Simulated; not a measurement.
# Cl-GeGe-Cl chair monolayer in a perpendicular field

Wanted: the out-of-plane response of the Cl-GeGe-Cl chair monolayer. A positive field points along +c.

Method: plane-wave DFT, PBE-D3(BJ), built-in PAW (set soft_1); PAW set soft_1.

## 1. Starting point

The cell holds 4 atoms: 2 Cl and 2 Ge. Its edges and angles: a = 3.960 Å, b = 3.960 Å, c = 41.440 Å, α = 90.0°, β = 90.0°, γ = 120.0°. Vacuum lies along c.

## 2. Relaxation

The starting cell is a guess, so the in-plane lattice and the atoms are relaxed first, with the slab cut off from its images along the normal.

input.yaml

```yaml
crystal:
  lattice:
    - [3.96, 0.0, 0.0]
    - [-1.98, 3.429460599, 0.0]
    - [0.0, 0.0, 41.4399999986]
  atoms:
    - { symbol: Cl, position: [0.6666666667, 0.3333333333, 0.4367760618] }
    - { symbol: Ge, position: [0.6666666667, 0.3333333333, 0.4903474903] }
    - { symbol: Ge, position: [0.3333333333, 0.6666666667, 0.5096525097] }
    - { symbol: Cl, position: [0.3333333333, 0.6666666667, 0.5632239382] }
  periodic: [true, true, false]
kpoints:
  mp_grid: { grid: [12, 12, 1] }
hamiltonian:
  xc: pbe
  dispersion: d3bj
  pseudopotentials: { kind: paw, paw: { folder: soft_1 } }
scf:
  occupations: { method: fermi_dirac, width: 0.05 }
  convergence: { dr2_threshold: 1.0e-09 }
relax:
  f_tol: 0.004
  max_steps: 90
  cell: {}
output:
  write_potential: true
  write_density: true
  volumetric_format: npy
```

The run is started by

```console
$ dft run input.yaml --threads 2 --pin off --max-ram 3072MiB --backend cpu --events-out ev --progress --plain --runs-dir out
```

Numbers of over 12 decimals in the logs are rounded to 6 here.

What it wrote:

```text
Warning: relax.cell: scf.convergence.dr2_threshold = 1e-9 eV is looser than the 1.72222566717e-10 eV advised for a relaxation that steers and ends on the stress (1e-10 eV for each atom of the cell: 4, times the square of relax.cell.stress_2d_tol = 0.05 N/m over 15.2 Å (the atoms' height at the walk's start and 5 Å past either face), 3.281e-2 GPa, over a crystal's default 0.05). What an SCF threshold leaves in a stress goes as its square root, and in the free energy as the threshold itself, and one threshold admits the most on a small cell: [figures from the program's tests cut] Set scf.convergence.dr2_threshold to 1.72222566717e-10 eV or tighter. [rest of the remark cut]
Engine: dft, aarch64-unknown-linux-gnu
Pseudopotentials: kind: paw
Pseudopotential: Cl, paw, valence charge 7, recommended cutoff 420 eV (normal), soft_1/Cl.paw
Pseudopotential: Ge, paw, valence charge 14, recommended cutoff 420 eV (normal), soft_1/Ge.paw
Functional definition: PBE
  parameter kappa = 0.804
  parameter beta = 0.066725
  exchange = pbe_x(kappa = kappa, mu = beta*pi^2/3)
  correlation = pbe_c(beta = beta)
Crystal: 4 atoms, lattice volume = 562.783 Å³
Basis set: ecut = 420 eV, 11119 PW (Γ), exchange–correlation on 54×54×576 points (8 copies of the dense FFT grid, shifted against one another)
Bands: 26, of which v1, the nominal top of the filled ones, is band 21 counted from 1 (20 counted from 0)
Symmetry: 12 space group operations
Space group: P-3m1 (ITA 164), of the structure as read, at distance tolerance 8.3e-5 Å
k-points: 19 of 144
Non-local potential: Cl, projectors of the file, l = 0: 2, l = 1: 2, l = 2: 1
Non-local potential: Ge, projectors of the file, l = 0: 2, l = 1: 2, l = 2: 3, l = 3: 1
PAW form: soft (Blöchl's): semilocal exchange-correlation on the pseudo side does not see the compensation charge
PAW one-centre angular grid: Cl, 110 points (default); XC on 64 Gauss nodes
PAW one-centre angular grid: Ge, 590 points (default); XC on 64 Gauss nodes
Initial density: superposition of atomic densities (neutral atoms: chi_scale 0, normalization atom)
Initial wavefunctions: pseudopotential atomic-orbital guess
Functional: x = pbe(κ = 0.804, μ = 0.219515), c = pbe(β = 0.066725)
SCF iter   1: F=—  HF=-10751.927294 eV  |F-HF|=—  |Δ(HF+E_count)|=         —  Δρ=1.53e-2  dr2=1.42e0  ethr=3.10e-3  ⟨swp⟩=13.1  Hψ=3489  notcnv=0
preconditioner: auto → Resta (q_TF=auto, 1.770 Å⁻¹)  ε∞=1.5  [insulator: Δε(μ)=0.892 eV  Ē_g=10.738 eV  σ=0.050 eV  W_gap=1.00  n_scr=22 (ndim 8)  ℏωp=7.3 eV  f_vac=0.791  D(μ)=0.00/eV (n_scr^D=0)  ε∞_Penn≈1.5  vacuum switching on, ρ_ref=8.4e-3 e/Å³]
SCF iter   2: F=—  HF=-10751.677459 eV  |F-HF|=—  |Δ(HF+E_count)|=   2.50e-1  Δρ=7.87e-3  dr2=3.41e-1  ethr=3.10e-3  ⟨swp⟩=3.9  Hψ=970  notcnv=0  defer=8
SCF iter   3: F=—  HF=-10751.651248 eV  |F-HF|=—  |Δ(HF+E_count)|=   2.62e-2  Δρ=3.61e-3  dr2=9.85e-2  ethr=8.12e-4  ⟨swp⟩=4.4  Hψ=1169  notcnv=0  defer=9
SCF iter   4: F=—  HF=-10751.640877 eV  |F-HF|=—  |Δ(HF+E_count)|=   1.04e-2  Δρ=6.85e-4  dr2=1.68e-3  ethr=2.35e-4  ⟨swp⟩=4.1  Hψ=941  notcnv=0  defer=9
SCF iter   5: F=—  HF=-10751.641930 eV  |F-HF|=—  |Δ(HF+E_count)|=   1.05e-3  Δρ=1.65e-4  dr2=1.12e-4  ethr=4.01e-6  ⟨swp⟩=3.2  Hψ=1010  notcnv=0  defer=9
SCF iter   6: F=—  HF=-10751.642005 eV  |F-HF|=—  |Δ(HF+E_count)|=   7.49e-5  Δρ=5.33e-5  dr2=2.85e-5  ethr=2.67e-7  ⟨swp⟩=2.9  Hψ=990  notcnv=0  defer=9
SCF iter   7: F=—  HF=-10751.641974 eV  |F-HF|=—  |Δ(HF+E_count)|=   3.09e-5  Δρ=1.35e-5  dr2=1.53e-6  ethr=6.80e-8  ⟨swp⟩=2.9  Hψ=943  notcnv=0  defer=9
SCF iter   8: F=—  HF=-10751.642047 eV  |F-HF|=—  |Δ(HF+E_count)|=   7.26e-5  Δρ=6.99e-6  dr2=4.91e-7  ethr=3.65e-9  ⟨swp⟩=3.1  Hψ=1078  notcnv=0  defer=9
SCF iter   9: F=—  HF=-10751.642047 eV  |F-HF|=—  |Δ(HF+E_count)|=   9.59e-8  Δρ=1.64e-6  dr2=2.69e-8  ethr=1.17e-9  ⟨swp⟩=3.9  Hψ=1105  notcnv=0  defer=9
SCF iter  10: F=—  HF=-10751.642047 eV  |F-HF|=—  |Δ(HF+E_count)|=   2.27e-9  Δρ=4.46e-7  dr2=1.48e-9  ethr=6.39e-11  ⟨swp⟩=3.6  Hψ=1074  notcnv=0  defer=9
SCF iter  11: F=-10751.642047 eV  HF=-10751.642047 eV  |F-HF|=4.37e-11  |Δ(HF+E_count)|=  1.56e-10  Δρ=5.96e-8  dr2=2.09e-11  ethr=2.38e-12  ⟨swp⟩=10.7  Hψ=3482  notcnv=0
SCF 1 converged in 11 iterations: F = -10751.642047 eV  dr2 = 2.09e-11
  greatest PAW one-centre occupation: 0.998 electrons in one spin orbital (limit 2), on the Ge atom at site 2 (counted from 0), in its partial waves of l = 2
relax step   1: F+E_penalty+E_count = -10751.64204681 eV  Δ(F+E_penalty+E_count) = +0.000e0 eV  max|allowed force component| = 7.345e-1 eV/Å  Δτ_max = 0.0000 Å  P = +2.683 N/m  Ω = 562.783 Å³  fix = [c, alpha, beta]  reactions: c +0.000 N/m  (11 SCF iters, accepted)
Crystal: 4 atoms, lattice volume = 594.598 Å³
Basis set: ecut = 420 eV, 11587 PW (Γ), exchange–correlation on 54×54×576 points (8 copies of the dense FFT grid, shifted against one another)
Initial density: handed on by an earlier stage of this run
Initial wavefunctions: those handed on with the density
iter 1 solved again at ethr=1.53e-4 eV; its pass at ethr=3.10e-3 eV (dr2=6.41e-2 eV) is discarded
SCF iter   1: F=—  HF=-10751.771921 eV  |F-HF|=—  |Δ(HF+E_count)|=         —  Δρ=4.31e-3  dr2=6.56e-2  ethr=1.53e-4  ⟨swp⟩=2.7  Hψ=3752  notcnv=0
preconditioner: auto → Resta (q_TF=auto, 1.754 Å⁻¹)  ε∞=1.5  [insulator: Δε(μ)=0.410 eV  Ē_g=10.458 eV  σ=0.050 eV  W_gap=0.96  n_scr=22 (ndim 8)  ℏωp=7.1 eV  f_vac=0.802  D(μ)=0.01/eV (n_scr^D=0)  ε∞_Penn≈1.5  vacuum switching on, ρ_ref=7.9e-3 e/Å³]
SCF iter   2: F=—  HF=-10751.756267 eV  |F-HF|=—  |Δ(HF+E_count)|=   1.57e-2  Δρ=1.93e-3  dr2=9.45e-3  ethr=1.53e-4  ⟨swp⟩=3.1  Hψ=809  notcnv=0
SCF iter   3: F=—  HF=-10751.756129 eV  |F-HF|=—  |Δ(HF+E_count)|=   1.37e-4  Δρ=5.31e-4  dr2=9.57e-4  ethr=2.25e-5  ⟨swp⟩=2.4  Hψ=757  notcnv=0
SCF iter   4: F=—  HF=-10751.756266 eV  |F-HF|=—  |Δ(HF+E_count)|=   1.37e-4  Δρ=1.48e-4  dr2=3.11e-4  ethr=2.28e-6  ⟨swp⟩=3.4  Hψ=1060  notcnv=0
SCF iter   5: F=—  HF=-10751.756194 eV  |F-HF|=—  |Δ(HF+E_count)|=   7.19e-5  Δρ=5.10e-5  dr2=1.19e-5  ethr=7.40e-7  ⟨swp⟩=3.2  Hψ=867  notcnv=0
SCF iter   6: F=—  HF=-10751.756152 eV  |F-HF|=—  |Δ(HF+E_count)|=   4.18e-5  Δρ=9.73e-6  dr2=2.84e-7  ethr=2.83e-8  ⟨swp⟩=2.6  Hψ=756  notcnv=0
SCF iter   7: F=—  HF=-10751.756225 eV  |F-HF|=—  |Δ(HF+E_count)|=   7.28e-5  Δρ=2.52e-6  dr2=2.52e-8  ethr=6.77e-10  ⟨swp⟩=2.9  Hψ=988  notcnv=0
SCF iter   8: F=—  HF=-10751.756225 eV  |F-HF|=—  |Δ(HF+E_count)|=   3.28e-9  Δρ=6.41e-7  dr2=2.27e-9  ethr=6.00e-11  ⟨swp⟩=3.0  Hψ=1001  notcnv=0
[...]
SCF iter   3: F=—  HF=-10751.786980 eV  |F-HF|=—  |Δ(HF+E_count)|=   1.58e-3  Δρ=4.00e-4  dr2=3.19e-3  ethr=1.95e-5  ⟨swp⟩=3.0  Hψ=956  notcnv=0
SCF iter   4: F=—  HF=-10751.786282 eV  |F-HF|=—  |Δ(HF+E_count)|=   6.98e-4  Δρ=1.37e-4  dr2=2.40e-4  ethr=7.59e-6  ⟨swp⟩=2.5  Hψ=653  notcnv=0
SCF iter   5: F=—  HF=-10751.786196 eV  |F-HF|=—  |Δ(HF+E_count)|=   8.64e-5  Δρ=3.74e-5  dr2=1.88e-5  ethr=5.72e-7  ⟨swp⟩=3.4  Hψ=880  notcnv=0
SCF iter   6: F=—  HF=-10751.786102 eV  |F-HF|=—  |Δ(HF+E_count)|=   9.39e-5  Δρ=6.38e-6  dr2=2.54e-7  ethr=4.48e-8  ⟨swp⟩=3.6  Hψ=955  notcnv=0
SCF iter   7: F=—  HF=-10751.786172 eV  |F-HF|=—  |Δ(HF+E_count)|=   6.99e-5  Δρ=7.41e-7  dr2=2.64e-9  ethr=6.05e-10  ⟨swp⟩=3.4  Hψ=1033  notcnv=0
SCF iter   8: F=-10751.786172 eV  HF=-10751.786172 eV  |F-HF|=1.02e-9  |Δ(HF+E_count)|=   1.43e-8  Δρ=1.51e-7  dr2=9.50e-11  ethr=2.38e-12  ⟨swp⟩=11.5  Hψ=3846  notcnv=0
SCF 3 converged in 8 iterations: F = -10751.786172 eV  dr2 = 9.50e-11
relax step   3: F+E_penalty+E_count = -10751.78617179 eV  Δ(F+E_penalty+E_count) = -2.995e-2 eV  max|allowed force component| = 2.437e-1 eV/Å  Δτ_max = 0.0413 Å  P = -0.193 N/m  Ω = 619.048 Å³  energy of the carried Pulay correction = -1.221e-3 eV  fix = [c, alpha, beta]  reactions: c -0.000 N/m  (8 SCF iters, accepted)
[...]
relax step   4: F+E_penalty+E_count = -10751.78968953 eV  Δ(F+E_penalty+E_count) = -3.518e-3 eV  max|allowed force component| = 5.250e-2 eV/Å  Δτ_max = 0.0136 Å  P = +0.010 N/m  Ω = 616.738 Å³  energy of the carried Pulay correction = -1.173e-3 eV  fix = [c, alpha, beta]  reactions: c +0.000 N/m  (7 SCF iters, accepted)
[...]
relax step   5: F+E_penalty+E_count = -10751.78982845 eV  Δ(F+E_penalty+E_count) = -1.389e-4 eV  max|allowed force component| = 3.378e-4 eV/Å  Δτ_max = 0.0030 Å  P = +0.006 N/m  Ω = 617.492 Å³  energy of the carried Pulay correction = -1.188e-3 eV  fix = [c, alpha, beta]  reactions: c +0.000 N/m  (6 SCF iters, accepted)
Basis set: ecut = 420 eV, 11893 PW (Γ), exchange–correlation on 60×60×576 points (8 copies of the dense FFT grid, shifted against one another)
Initial wavefunctions: pseudopotential atomic-orbital guess (no wavefunctions were taken with the density)
iter 1 solved again at ethr=2.18e-6 eV; its pass at ethr=3.10e-3 eV (dr2=9.14e-4 eV) is discarded
SCF iter   1: F=—  HF=-10751.789838 eV  |F-HF|=—  |Δ(HF+E_count)|=         —  Δρ=8.28e-5  dr2=1.78e-6  ethr=2.18e-6  ⟨swp⟩=4.5  Hψ=5094  notcnv=0
eigensolver tolerance schedule: the retry pair's looser diagonalisation over-reported the residual by 511.37 of it (diagonalisation noise at 0.56 of the residual, at the tolerance the schedule requests for it); recorded, not acted on — ethr = c·dr2/N_el stays at c = 1.0e-1
preconditioner: auto → LDOS  [insulator: Δε(μ)=0.164 eV  Ē_g=10.256 eV  σ=0.050 eV  W_gap=0.64  n_scr=22 (ndim 8)  ℏωp=7.0 eV  f_vac=0.800  D(μ)=0.12/eV (n_scr^D=2)  ε∞_Penn≈1.5  β→1.0]
SCF iter   2: F=—  HF=-10751.791587 eV  |F-HF|=—  |Δ(HF+E_count)|=   1.75e-3  Δρ=8.97e-6  dr2=4.21e-7  ethr=4.25e-9  ⟨swp⟩=4.4  Hψ=1438  notcnv=0
SCF iter   3: F=—  HF=-10751.791580 eV  |F-HF|=—  |Δ(HF+E_count)|=   6.78e-6  Δρ=5.26e-6  dr2=3.67e-7  ethr=1.00e-9  ⟨swp⟩=3.1  Hψ=978  notcnv=0
SCF iter   4: F=—  HF=-10751.791586 eV  |F-HF|=—  |Δ(HF+E_count)|=   5.47e-6  Δρ=1.50e-6  dr2=7.08e-9  ethr=8.74e-10  ⟨swp⟩=2.5  Hψ=913  notcnv=0
SCF iter   5: F=—  HF=-10751.791586 eV  |F-HF|=—  |Δ(HF+E_count)|=   9.24e-7  Δρ=4.26e-7  dr2=2.42e-9  ethr=1.69e-11  ⟨swp⟩=3.2  Hψ=1080  notcnv=0
SCF iter   6: F=-10751.791587 eV  HF=-10751.791586 eV  |F-HF|=2.23e-8  |Δ(HF+E_count)|=   3.16e-8  Δρ=7.94e-8  dr2=5.52e-11  ethr=2.38e-12  ⟨swp⟩=16.5  Hψ=4075  notcnv=0
SCF 6 converged in 6 iterations: F = -10751.791587 eV  dr2 = 5.52e-11
relax step   6: F+E_penalty+E_count = -10751.79158652 eV  Δ(F+E_penalty+E_count) = -1.758e-3 eV  max|allowed force component| = 1.662e-3 eV/Å  Δτ_max = 0.0000 Å  P = +0.021 N/m  Ω = 617.492 Å³  fix = [c, alpha, beta]  reactions: c +0.000 N/m  stress off target by 2.11e-2 N/m on what of the cell is left free  SCF on the basis re-selected at this cell (its energy is not comparable with the rows above)  (6 SCF iters)
basis re-selected at this cell: Δ(F+E_penalty+E_count) = -1.758e-3 eV, ΔP = +0.015 N/m vs the last step (what re-selecting the basis moved, of the pressure what is left beyond the Pulay correction that the steps carried, after the strain that the cell walked since its last selection, with what the two solves' SCF thresholds leave and, on support functions, any second-order correction that the steps lacked; it is no measure of the basis error at this ecutwfc). The dense FFT grid was sized anew with the basis: this SCF ran on 30×30×288 points, the steps before it on 27×27×288, so part of this shift can come from that change (see relax.cell in the input reference). [rest of the remark cut]
WARN: The output density's exchange-correlation potential varies sharply where the density is thin. Do not read a vacuum level from v_tot or v_xc, or from such a field of the output density. On a cell that repeats whose density bears no net charge and no dipole along the vacuum's axis use v_es (v_loc + v_h of the components); under efield.dipole_correction with no amplitude use v_es + v_field, which holds any externa [...]
SCF converged after 6 iterations
Free energy (F): -10751.791587 eV
Harris-Foulkes:  -10751.791586 eV  (|F-HF|=2.23e-8)
Internal energy: -10751.790450 eV  (E = F + TS)
E sigma→0 (E₀):  -10751.791018 eV
Entropy (-TS):   -0.001136 eV (-0.284 meV/atom)
Fermi energy:    -6.059521 eV
--- Per-component energies (eV) ---
  E_band       = -880.763610
  E_kinetic    = 488.402069
  E_local      = -97565.679033  (includes V_loc(G=0)·N_el)
  E_nonlocal   = 498.026851
  E_hartree    = 48323.762007
  E_xc         = -356.590661
  E_vxc        = -360.806300  (∫ρ·V_xc dr)
  E_paw        = -5344.671184  (= ΣΔE_a)
  E_vpaw       = -588.232632  (= ΣTr[D̂ρ^β])
  E_aug_tail   = 0.000237  (compensation charges beyond the density's cutoff)
  E_ewald      = 43205.565178
  E_disp       = -0.605914  (pairwise vdW)
  E_smearing   = -0.001136  (= −TS)
  E_closure    = 0.000000  (closes the sum)
  Σ components = -10751.791587   (vs F -10751.791587, Δ=0.00e0)
--- Forces (eV/Å), atoms counted from 1 ---
  atom   1  Cl    -0.00000000    -0.00000000     0.00166202
  atom   2  Ge     0.00000000    -0.00000000    -0.00071608
  atom   3  Ge    -0.00000000     0.00000000     0.00071608
  atom   4  Cl     0.00000000     0.00000000    -0.00166202
  max |Σ_I F_I| component: 5.78e-19 eV/Å
--- 2D stress c σ (N/m, compression-positive) ---
        0.021133       0.000000       0.000000
       -0.000000       0.021133      -0.000000
        0.000000      -0.000000       0.000000
  P = ½ c Tr σ = 0.0211 N/m
--- Band table (eV; the first three rows and the last of 19) ---
  k-point 0: bands = [... 17 lower, -8.3269, -8.3269, -6.1733, -6.1733, -6.0089, -4.1211, -2.4022, -2.4022, ... 1 higher]
  k-point 1: bands = [... 17 lower, -8.3794, -8.3365, -7.0254, -6.2759, -5.0644, -4.0539, -2.4492, -2.1512, ... 1 higher]
  k-point 2: bands = [... 17 lower, -8.5143, -8.3653, -7.6816, -6.5056, -4.3935, -3.8763, -2.1984, -1.5003, ... 1 higher]
  k-point 18: bands = [... 17 lower, -8.9478, -8.5866, -8.5866, -7.8757, -2.4418, -2.4418, -0.5477, -0.4787, ... 1 higher]
  the weakly bound empty levels are not read free of the cell's end (no_gap_told)
--- Relaxed structure (5 steps of the walk, 5 accepted, 1 SCFs on fresh bases) ---
  F+E_penalty+E_count = -10751.79158652 eV   max|allowed force component| = 1.662e-3 eV/Å   (the final SCF, on the basis selected at the relaxed cell)
  cell:  # Å, volume = 617.4923 Å³
    - [4.148018, 0, 0]
    - [-2.074009, 3.592289, 0]
    - [0, 0, 41.4399999986]
  atoms:
    - { symbol: Cl, position: [0.666667, 0.333333, 0.439054] }
    - { symbol: Ge, position: [0.666667, 0.333333, 0.491645] }
    - { symbol: Ge, position: [0.333333, 0.666667, 0.508355] }
    - { symbol: Cl, position: [0.333333, 0.666667, 0.560946] }
```

Wall time 45 s (2 threads of Arm Neoverse V2, shared host); peak memory 0.82 GiB.

The steps of the relaxation:

| step | energy less that of the first step (eV) | largest force component (eV/Å) | volume (Å³) |
| --- | --- | --- | --- |
| 1 | 0.0000 | 0.7345 | 562.78 |
| 2 | -0.1142 | 0.3603 | 594.60 |
| 3 | -0.1441 | 0.2437 | 619.05 |
| 4 | -0.1476 | 0.0525 | 616.74 |
| 5 | -0.1478 | 0.0003 | 617.49 |
| 6* | -0.1495 | 0.0017 | 617.49 |

Relaxation steps marked * repeat the geometry before them on a plane-wave basis chosen anew for their cell, so energy and pressure can jump there.

Forces are held to the 12 operations that the run works with; a distortion that breaks them can't arise in this run.

| cell as run | before | after | change |
| --- | --- | --- | --- |
| a (Å) | 3.960 | 4.148 | +4.7 % |
| b (Å) | 3.960 | 4.148 | +4.7 % |

The atoms that moved most (Å, along periodic axes as changes of fractional coordinates times the final cell, across vacuum about the mean position):

| atom | dx | dy | dz | length |
| --- | --- | --- | --- | --- |
| Cl1 | 0.000 | 0.000 | 0.094 | 0.094 |
| Cl4 | 0.000 | 0.000 | -0.094 | 0.094 |
| Ge3 | 0.000 | 0.000 | -0.054 | 0.054 |
| Ge2 | 0.000 | 0.000 | 0.054 | 0.054 |

The relaxed structure:

```xyz
4
Lattice="4.1480 0.0000 0.0000 -2.0740 3.5923 0.0000 0.0000 0.0000 41.4400" Properties=species:S:1:pos:R:3
Cl    2.0740    1.1974   18.1944
Ge    2.0740    1.1974   20.3738
Ge    0.0000    2.3949   21.0662
Cl    0.0000    2.3949   23.2456
```

This step gave:

```
energy at zero smearing : -10751.7910 eV
```

The lattice constant a goes from 3.960 to 4.148 Å.

[end of part 1 of 2]

[Logs are printed without paths, hosts, clocks, repeated set-up lines and the standing remarks that a program may print on its own settings, such as how far it seeks lower states.]

[Hosts, paths, dates, database ids (printed as entryN), source tags and the programs' standing remarks are cut or masked in the printed files.]

[Maps of the electrostatic potential energy from the program leave out the sawtooth potential of an applied field or a dipole correction, so their vacuum need not be flat; planar profiles and work functions include it.]
